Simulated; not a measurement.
Records of electronic-structure calculations.

```cif
data_ti2crcseso2
_symmetry_space_group_name_H-M 'P 1'
_symmetry_Int_Tables_number 1
_cell_length_a 2.9921
_cell_length_b 2.9921
_cell_length_c 51.0536
_cell_angle_alpha 90.000
_cell_angle_beta 90.000
_cell_angle_gamma 120.000
_cell_volume 395.83
loop_
_atom_site_label
_atom_site_type_symbol
_atom_site_fract_x
_atom_site_fract_y
_atom_site_fract_z
_atom_site_occupancy
O1 O 0.33333 0.66667 0.39958 1
Ti2 Ti 0.66667 0.33333 0.41735 1
C3 C 0.00000 0.00000 0.44270 1
Ti4 Ti 0.33333 0.66667 0.46771 1
O5 O 0.66667 0.33333 0.48588 1
Se6 Se 0.33333 0.66667 0.53936 1
Cr7 Cr 0.66667 0.33333 0.57224 1
S8 S 0.00000 0.00000 0.60042 1
_calc_subject 'The stack of Ti2CO2 MXene under 1T-CrSSe, shifted by two thirds of the diagonal under a gate'
_calc_method 'plane-wave DFT, PBEsol-D3(BJ), built-in PAW (and 1 further level or step)'
_calc_program 'unnamed code'
_calc_settings_of_one_run 'cutoff 420 eV, 42×42×1 k-mesh, Fermi-Dirac occupations, smearing width 0.05 eV, 2 layers, gates one, above, added electrons 0, PAW set soft 2, distance from the layer to a gate 6 Å'
_calc_cost '11 runs, 41 min in all on 4 threads of Arm Neoverse V1, shared host (the runs of this entry)'
_calc_notes 'The program’s warnings: xc potential rough in thin density. The first relaxation ran with spin and lost its moment, and the later runs have none; other magnetic states were not tried. Spin-orbit coupling is left out. The MXene’s terminations sit over the metal atoms of its far layer; the site over carbon or nitrogen, which some compounds prefer, was not run.'
_calc_gap_with_uncharged_gates 'none'
_calc_gate_voltage_at_6x1e13_holes_per_cm2 '-5.46 V'
_calc_gate_voltage_at_11x1e13_electrons_per_cm2 '+9.53 V'
_calc_total_capacitance_near_9x1e13_electrons_per_cm2 '1.92 µF/cm²'
```

[Logs are printed without paths, hosts, clocks, repeated set-up lines and the standing remarks that a program may print on its own settings, such as how far it seeks lower states.]

[Hosts, paths, dates, database ids (printed as entryN), source tags and the programs' standing remarks are cut or masked in the printed files.]

[Maps of the electrostatic potential energy from the program leave out the sawtooth potential of an applied field or a dipole correction, so their vacuum need not be flat; planar profiles and work functions include it.]
